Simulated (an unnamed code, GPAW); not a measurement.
# A 4-layer slab of Ru(0001): converging a work function

Wanted: a convergence study on the slab a 4-layer slab of Ru(0001).

Main program and level: GPAW 26.7.0 and the unnamed code; unnamed-code plane waves; slab in vacuum with a dipole correction, relaxation, in the first sound run; inputs show where later runs differ.

Report form: the programs' logs are mostly left out.

### 1. Starting point

The cell holds 4 atoms: 4 Ru. Cell: a = 2.700 Å, b = 2.700 Å, c = 22.415 Å, α = 90.0°, β = 90.0°, γ = 60.0°. Vacuum lies along c.

Structure file:

```cif
data_structure
_symmetry_space_group_name_H-M 'P 1'
_symmetry_Int_Tables_number 1
_cell_length_a 2.7000
_cell_length_b 2.7000
_cell_length_c 22.4152
_cell_angle_alpha 90.000
_cell_angle_beta 90.000
_cell_angle_gamma 60.000
_cell_volume 141.51
loop_
_atom_site_label
_atom_site_type_symbol
_atom_site_fract_x
_atom_site_fract_y
_atom_site_fract_z
_atom_site_occupancy
Ru1 Ru 0.66667 0.66667 0.35690 1
Ru2 Ru 0.00000 0.00000 0.45230 1
Ru3 Ru 0.66667 0.66667 0.54770 1
Ru4 Ru 0.00000 0.00000 0.64310 1
```

### 2. Relaxing the atoms

Forces are removed first; all later runs use this geometry. The lowest 2 atoms are held at bulk positions and keep their forces.

input.yaml reads:

```yaml
crystal:
  lattice:
    - [2.7, 0.0, 0.0]
    - [1.35, 2.3382685902, 0.0]
    - [0.0, 0.0, 22.4152]
  atoms:
    - { symbol: Ru, position: [0.6666666667, 0.6666666667, 0.3569006745] }
    - { symbol: Ru, position: [0.0, 0.0, 0.4523002248] }
    - { symbol: Ru, position: [0.6666666667, 0.6666666667, 0.5476997752] }
    - { symbol: Ru, position: [0.0, 0.0, 0.6430993255] }
kpoints:
  mp_grid: { grid: [13, 13, 1] }
hamiltonian:
  xc: pbe
scf:
  occupations: { method: fermi_dirac, width: 0.1 }
efield:
  axis: 3
  dipole_correction: true
  ramp_width: 0.05
relax:
  f_tol: 0.02
  max_steps: 60
  constraints: [{ sites: [0, 1] }]
output:
  write_potential: true
  write_density: true
  volumetric_format: npy
```

On the command line:

```console
dft run input.yaml --threads 4 --pin off --max-ram 8192MiB --backend cpu --events-out ev --progress --plain --runs-dir out
```

Wall time 6.8 s (4 threads of Intel Xeon Platinum 8559C (Emerald Rapids), shared host); peak memory 0.53 GiB.

The steps of the relaxation:

```tsv
step	energy less that of the first step (eV)	largest force component (eV/Å)
1	0.0000	0.5686
2	-0.0125	0.2628
3	-0.0158	0.0175
4	-0.0158	0.0175
```

The run keeps the 6 symmetry operations that it works with, so distortions that break them were not tested.

The atoms that moved most (Å):

```tsv
atom	dx	dy	dz	length
Ru4	0.000	0.000	-0.038	0.038
Ru3	0.000	0.000	0.021	0.021
```

The relaxed structure:

```cif
data_structure
_symmetry_space_group_name_H-M 'P 1'
_symmetry_Int_Tables_number 1
_cell_length_a 2.7000
_cell_length_b 2.7000
_cell_length_c 22.4152
_cell_angle_alpha 90.000
_cell_angle_beta 90.000
_cell_angle_gamma 60.000
_cell_volume 141.51
loop_
_atom_site_label
_atom_site_type_symbol
_atom_site_fract_x
_atom_site_fract_y
_atom_site_fract_z
_atom_site_occupancy
Ru1 Ru 0.66667 0.66667 0.35690 1
Ru2 Ru 0.00000 0.00000 0.45230 1
Ru3 Ru 0.66667 0.66667 0.54864 1
Ru4 Ru 0.00000 0.00000 0.64141 1
```

Numbers from this step:

```
free energy             : -23512.7323 eV
smearing term TS        : 0.1610 eV
symmetry operations     : 6
upper work function     : 5.030 eV
lower work function     : 5.060 eV
dipole along the normal : 0.001066 e·Å
dipole field            : 0.001363 V/Å
vacuum level above      : 11.02 eV
vacuum level below      : 11.05 eV
```

The electrostatic potential energy of an electron (with the applied field's), less the Fermi level, planar mean oscillates, so the rows of the table below give means over windows of 1 Å about each position, cut where the curve ends. Its maxima inside the range that stand out by 2 % of the span (Å: eV): 9.1: -1.91, 11.2: -1.85, 13.3: -2.57. Its minima: 8.1: -28.2, 10.2: -28.8, 12.3: -28.8, 14.3: -28.5.

Table of electrostatic potential energy of an electron (with the applied field's), less the Fermi level, planar mean by z; means over each step:

z (Å), electrostatic potential energy of an electron (with the applied field's), less the Fermi level, planar mean (eV) and a bar from the least value:
```
        0        5.1 ##############################
        1        5.1 ##############################
        2        5.1 ##############################
        3        5.1 ##############################
        4        5.1 ##############################
        5        5.0 ##############################
        6        4.5 #############################
        7       -2.2 ######################
        8      -23.5 
        9       -5.9 ##################
       10      -23.0 
       11       -7.4 #################
       12      -20.6 ###
       13      -10.9 #############
       14      -18.6 #####
       15      -11.5 #############
       16        3.6 ############################
       17        4.9 ##############################
       18        5.0 ##############################
       19        5.0 ##############################
       20        5.0 ##############################
       21        5.0 ##############################
       22        5.0 ##############################
```

The valence density, planar mean by z:

```tsv
z (Å)	valence density, planar mean (e/Å³)
4.0	9.4e-5
4.5	3.3e-4
5.0	0.00118
5.5	0.00411
6.0	0.0145
6.5	0.0514
7.0	0.204
7.5	1.16
8.0	2.18
8.5	1.18
9.0	0.388
9.5	0.808
10.0	2.11
10.5	1.60
11.0	0.455
11.5	0.507
12.0	1.77
12.5	1.99
13.0	0.667
13.5	0.472
14.0	1.56
14.5	2.13
15.0	0.803
15.5	0.142
16.0	0.0372
16.5	0.0108
17.0	0.00307
17.5	8.8e-4
18.0	2.5e-4
18.5	7.0e-5
```

The relaxation lowered the energy of the cell by 0.0158 eV.

### 3. The slab's potential

With the geometry fixed, the planar mean of the potential gives the vacuum level on each side.

This step: GPAW, PAW setups; slab in vacuum (GPAW 26.7.0).

run.py reads:

```python
import json
import numpy as np
from ase import Atoms
from gpaw import GPAW, PW

slab = Atoms(
    ['Ru', 'Ru', 'Ru', 'Ru'],
    positions=[
        [2.70000, 1.55885, 8.00000],
        [0.00000, 0.00000, 10.13840],
        [2.70000, 1.55885, 12.29785],
        [-0.00000, 0.00000, 14.37742]],
    cell=[[2.7, 0.0, 0.0], [1.35, 2.33827, 0.0], [0.0, 0.0, 22.4152]],
    pbc=[True, True, False])

slab.calc = GPAW(mode=PW(400), xc='PBE', kpts={'size': (13, 13, 1), 'gamma': True},
                 occupations={'name': 'fermi-dirac', 'width': 0.1}, nbands='160%',
                 convergence={'density': 1e-05}, maxiter=200,
                 poissonsolver={'dipolelayer': 'xy'},
                 symmetry={'tolerance': 1e-3}, txt='slab.txt')
result = {}
energy = slab.get_potential_energy()
fermi = slab.calc.get_fermi_level()
v = slab.calc.get_electrostatic_potential().mean((0, 1)) - fermi
n = slab.calc.get_pseudo_density().mean((0, 1))
L = slab.cell[2, 2]
z = np.arange(len(v)) * L / len(v)
low, high = slab.positions[:, 2].min(), slab.positions[:, 2].max()
below, above = np.interp([low - 5.8, high + 5.8], z, v)
slopes = [np.interp(x, z, np.gradient(v, z)) for x in (low - 5.8, high + 5.8)]
eps = np.array([[slab.calc.get_eigenvalues(k, s) for k in range(len(slab.calc.get_ibz_k_points()))]
                for s in range(slab.calc.get_number_of_spins())]) - fermi
top, bottom = eps[eps < 0].max(), eps[eps > 0].min()
dipole = slab.get_dipole_moment()[2]
print(f'energy {energy:.4f} eV, Fermi level {fermi:.4f} eV, dipole {dipole:.5f} e A')
print(f'potential 5.8 A off the faces, from the Fermi level: lower {below:.4f} eV, upper {above:.4f} eV')
print(f'slope of the potential there: lower {slopes[0]:.5f}, upper {slopes[1]:.5f} eV/A')
print(f'nearest levels on the mesh: {top:.4f} and {bottom:.4f} eV')
print('magnetic moment', round(slab.get_magnetic_moment(), 3))
result.update(energy=energy, fermi=fermi, dipole=dipole, below=below, above=above, slopes=slopes, edges=[top, bottom],
              z=z.tolist(), v=v.tolist(), n=n.tolist(), positions=slab.positions.tolist(),
              forces=slab.get_forces(apply_constraint=False).tolist(), moments=slab.get_magnetic_moments().tolist())
json.dump(result, open('result.json', 'w'))
```

On the command line:

```console
OMP_NUM_THREADS=1 OPENBLAS_NUM_THREADS=1 python run.py
```

Numbers from this step:

```
dipole along the normal                    : 0.001049 e·Å
levels nearest the Fermi level on the mesh : -0.01366, 0.008342 eV from the Fermi level
upper work function                        : 5.012 eV
lower work function                        : 5.043 eV
```

The electrostatic potential energy of an electron (without an applied field's), less the Fermi level, planar mean oscillates, so the rows of the table below give means over windows of 1 Å about each position, cut where the curve ends. Its maxima inside the range that stand out by 2 % of the span (Å: eV): 9.1: -1.80, 11.2: -1.83, 13.3: -2.47. Its minima: 8.0: -28.0, 10.1: -28.4, 12.3: -28.4, 14.4: -27.9.

Electrostatic potential energy of an electron (without an applied field's), less the Fermi level, planar mean against z; means over each step:

```tsv
z (Å)	electrostatic potential energy of an electron (without an applied field's), less the Fermi level, planar mean (eV)
0	5.04
1	5.04
2	5.04
3	5.04
4	5.04
5	5.00
6	4.51
7	-1.62
8	-21.9
9	-4.95
10	-21.7
11	-6.39
12	-19.2
13	-9.65
14	-17.2
15	-10.2
16	3.63
17	4.90
18	5.00
19	5.01
20	5.01
21	5.01
22	5.01
```

The pseudo valence density, planar mean oscillates, so the rows of the table below give means over windows of 2.13 Å about each position, cut where the curve ends. Its maxima inside the range that stand out by 2 % of the span (Å: e/Å³): 7.9: 2.55, 10.0: 2.54, 12.4: 2.59, 14.3: 2.60. Its minima: 9.2: 0.385, 11.3: 0.371, 13.2: 0.416.

The pseudo valence density, planar mean by z; means over each step:

z (Å), pseudo valence density, planar mean (e/Å³) and a bar:
```
     3.19       0.00 
     5.32       0.01 
     7.46       1.04 ##########################
     9.58       1.18 #############################
    11.71       1.18 #############################
    13.84       1.21 ##############################
    15.97       0.14 ###
    18.11       0.00 
    20.23       0.00
```

Force by atom:

```tsv
atom	x (eV/Å)	y (eV/Å)	z (eV/Å)	size
Ru1	0.000	0.000	0.528	0.528
Ru2	0.000	0.000	-0.505	0.505
Ru3	0.000	0.000	-0.018	0.018
Ru4	0.000	0.000	-0.006	0.006
```

The potential is flat to 1.7e-4 eV/Å where it is read, so the vacuum is wide enough. The geometry is the other program's minimum; here the largest force on a free atom is 0.018 eV/Å.

### 4. Cutoff 200

The cutoff limits how sharply the smooth valence waves can vary, which tells mostly near the atoms.

run.py, as its differences from that of step 3:

```diff
@@ -15,3 +15,3 @@
 
-slab.calc = GPAW(mode=PW(400), xc='PBE', kpts={'size': (13, 13, 1), 'gamma': True},
+slab.calc = GPAW(mode=PW(200), xc='PBE', kpts={'size': (13, 13, 1), 'gamma': True},
                  occupations={'name': 'fermi-dirac', 'width': 0.1}, nbands='160%',
```

The run finished. A setting was moved off its sound value on purpose, so it serves as a test and not as the result.

The fault put into the input: a cutoff under that of the base run: the energy of the cell lies 3.1 eV from the base value (ecut = 200).

The two runs compared:

```tsv
quantity	this run	sound run	difference
upper work function (eV)	5.0567	5.0120	0.0448
lower work function (eV)	5.0869	5.0429	0.0440
```

The two runs differ clearly in the upper work function: 5.06 eV against 5.01 eV.

### 5. Cutoff 300

run.py, as its differences from that of step 4:

```diff
@@ -15,3 +15,3 @@
 
-slab.calc = GPAW(mode=PW(200), xc='PBE', kpts={'size': (13, 13, 1), 'gamma': True},
+slab.calc = GPAW(mode=PW(300), xc='PBE', kpts={'size': (13, 13, 1), 'gamma': True},
                  occupations={'name': 'fermi-dirac', 'width': 0.1}, nbands='160%',
```

The run finished. A setting was moved off its sound value on purpose, so it serves as a test and not as the result.

The fault put into the input: a cutoff under that of the base run: the energy of the cell lies 1.2 eV from the base value (ecut = 300).

Side by side:

```tsv
quantity	this run	sound run	difference
upper work function (eV)	5.0246	5.0120	0.0127
lower work function (eV)	5.0564	5.0429	0.0135
```

### 6. Cutoff 700: ecut = 700

run.py, as its differences from that of step 5:

```diff
@@ -15,3 +15,3 @@
 
-slab.calc = GPAW(mode=PW(300), xc='PBE', kpts={'size': (13, 13, 1), 'gamma': True},
+slab.calc = GPAW(mode=PW(700), xc='PBE', kpts={'size': (13, 13, 1), 'gamma': True},
                  occupations={'name': 'fermi-dirac', 'width': 0.1}, nbands='160%',
```

Numbers from this step:

* dipole along the normal: 0.001059 e·Å
* levels nearest the Fermi level on the mesh: -0.01405, 0.008792 eV from the Fermi level
* upper work function: 5.011 eV
* lower work function: 5.042 eV

The electrostatic potential energy of an electron (without an applied field's), less the Fermi level, planar mean oscillates, so the rows of the table below give means over windows of 1 Å about each position, cut where the curve ends. Its maxima inside the range that stand out by 2 % of the span (Å: eV): 9.0: -1.80, 11.2: -1.83, 13.4: -2.49. Its minima: 8.0: -28.0, 10.2: -28.3, 12.3: -28.4, 14.4: -27.9.

Table of electrostatic potential energy of an electron (without an applied field's), less the Fermi level, planar mean by z; means over each step:

```tsv
z (Å)	electrostatic potential energy of an electron (without an applied field's), less the Fermi level, planar mean (eV)
0	5.04
1	5.04
2	5.04
3	5.04
4	5.04
5	5.00
6	4.51
7	-1.58
8	-22.0
9	-4.90
10	-21.7
11	-6.31
12	-19.3
13	-9.62
14	-17.2
15	-10.2
16	3.63
17	4.90
18	5.00
19	5.01
20	5.01
21	5.01
22	5.01
```

The pseudo valence density, planar mean oscillates, so the rows of the table below give means over windows of 2.08 Å about each position, cut where the curve ends. Its maxima inside the range that stand out by 2 % of the span (Å: e/Å³): 8.0: 2.68, 10.1: 2.65, 12.3: 2.67, 14.4: 2.67. Its minima: 9.1: 0.375, 11.2: 0.360, 13.3: 0.406.

Pseudo valence density, planar mean against z; means over each step:

```tsv
z (Å)	pseudo valence density, planar mean (e/Å³)
3.12	2.7e-5
5.20	0.00502
7.28	0.951
9.36	1.17
11.44	1.14
13.52	1.22
15.60	0.391
17.68	0.00145
19.76	7.8e-6
```

Force by atom:

```tsv
atom	x (eV/Å)	y (eV/Å)	z (eV/Å)	size
Ru1	0.000	0.000	0.540	0.540
Ru2	0.000	0.000	-0.505	0.505
Ru3	0.000	0.000	-0.015	0.015
Ru4	0.000	0.000	-0.021	0.021
```

The upper face's work function is 5.011 eV, against 5.012 eV in the first plane-wave PBE run at this geometry.

### 7. K mesh 4×4

The mesh in the plane samples the bands: a metal's Fermi level needs it dense, and band edges must lie on it.

run.py, as its differences from that of step 6:

```diff
@@ -15,3 +15,3 @@
 
-slab.calc = GPAW(mode=PW(700), xc='PBE', kpts={'size': (13, 13, 1), 'gamma': True},
+slab.calc = GPAW(mode=PW(400), xc='PBE', kpts={'size': (4, 4, 1), 'gamma': True},
                  occupations={'name': 'fermi-dirac', 'width': 0.1}, nbands='160%',
```

The run finished with changed settings (kpts = [4, 4]); it serves as a test.

The two runs compared:

```tsv
quantity	this run	sound run	difference
upper work function (eV)	4.8051	5.0120	-0.207
lower work function (eV)	4.8655	5.0429	-0.177
```

The two runs differ clearly in the upper work function: 4.81 eV against 5.01 eV.

### 8. K mesh 8×8

run.py, as its differences from that of step 7:

```diff
@@ -15,3 +15,3 @@
 
-slab.calc = GPAW(mode=PW(400), xc='PBE', kpts={'size': (4, 4, 1), 'gamma': True},
+slab.calc = GPAW(mode=PW(400), xc='PBE', kpts={'size': (8, 8, 1), 'gamma': True},
                  occupations={'name': 'fermi-dirac', 'width': 0.1}, nbands='160%',
```

The run finished with changed settings (kpts = [8, 8]); it serves as a test.

The two runs compared:

```tsv
quantity	this run	sound run	difference
upper work function (eV)	4.9895	5.0120	-0.0225
lower work function (eV)	5.0218	5.0429	-0.0211
```

### 9. K mesh 20×20: kpts = [20, 20]

run.py, as its differences from that of step 8:

```diff
@@ -15,3 +15,3 @@
 
-slab.calc = GPAW(mode=PW(400), xc='PBE', kpts={'size': (8, 8, 1), 'gamma': True},
+slab.calc = GPAW(mode=PW(400), xc='PBE', kpts={'size': (20, 20, 1), 'gamma': True},
                  occupations={'name': 'fermi-dirac', 'width': 0.1}, nbands='160%',
```

This step gave:

| Property | Result |
| --- | --- |
| dipole along the normal | 0.001112 e·Å |
| levels nearest the Fermi level on the mesh | -0.04439, 0.01356 eV from the Fermi level |
| upper work function | 5.022 eV |
| lower work function | 5.055 eV |

The electrostatic potential energy of an electron (without an applied field's), less the Fermi level, planar mean oscillates, so the rows of the table below give means over windows of 1 Å about each position, cut where the curve ends. Its maxima inside the range that stand out by 2 % of the span (Å: eV): 9.1: -1.80, 11.2: -1.83, 13.3: -2.47. Its minima: 8.0: -28.0, 10.1: -28.4, 12.3: -28.4, 14.4: -27.9.

Electrostatic potential energy of an electron (without an applied field's), less the Fermi level, planar mean against z; means over each step:

z (Å), electrostatic potential energy of an electron (without an applied field's), less the Fermi level, planar mean (eV) and a bar from the least value:
```
        0        5.0 ##############################
        1        5.1 ##############################
        2        5.1 ##############################
        3        5.1 ##############################
        4        5.1 ##############################
        5        5.0 ##############################
        6        4.5 #############################
        7       -1.6 #######################
        8      -21.9 
        9       -4.9 ###################
       10      -21.7 
       11       -6.4 #################
       12      -19.2 ###
       13       -9.7 ##############
       14      -17.2 #####
       15      -10.2 #############
       16        3.6 ############################
       17        4.9 ##############################
       18        5.0 ##############################
       19        5.0 ##############################
       20        5.0 ##############################
       21        5.0 ##############################
       22        5.0 ##############################
```

The upper face's work function is 5.022 eV, against 5.012 eV in the first plane-wave PBE run at this geometry.

(Part 1 of 2 ends here.)

[Logs are printed without paths, hosts, clocks, repeated set-up lines and the standing remarks that a program may print on its own settings, such as how far it seeks lower states.]

[Hosts, paths, dates, database ids (printed as entryN), source tags and the programs' standing remarks are cut or masked in the printed files.]
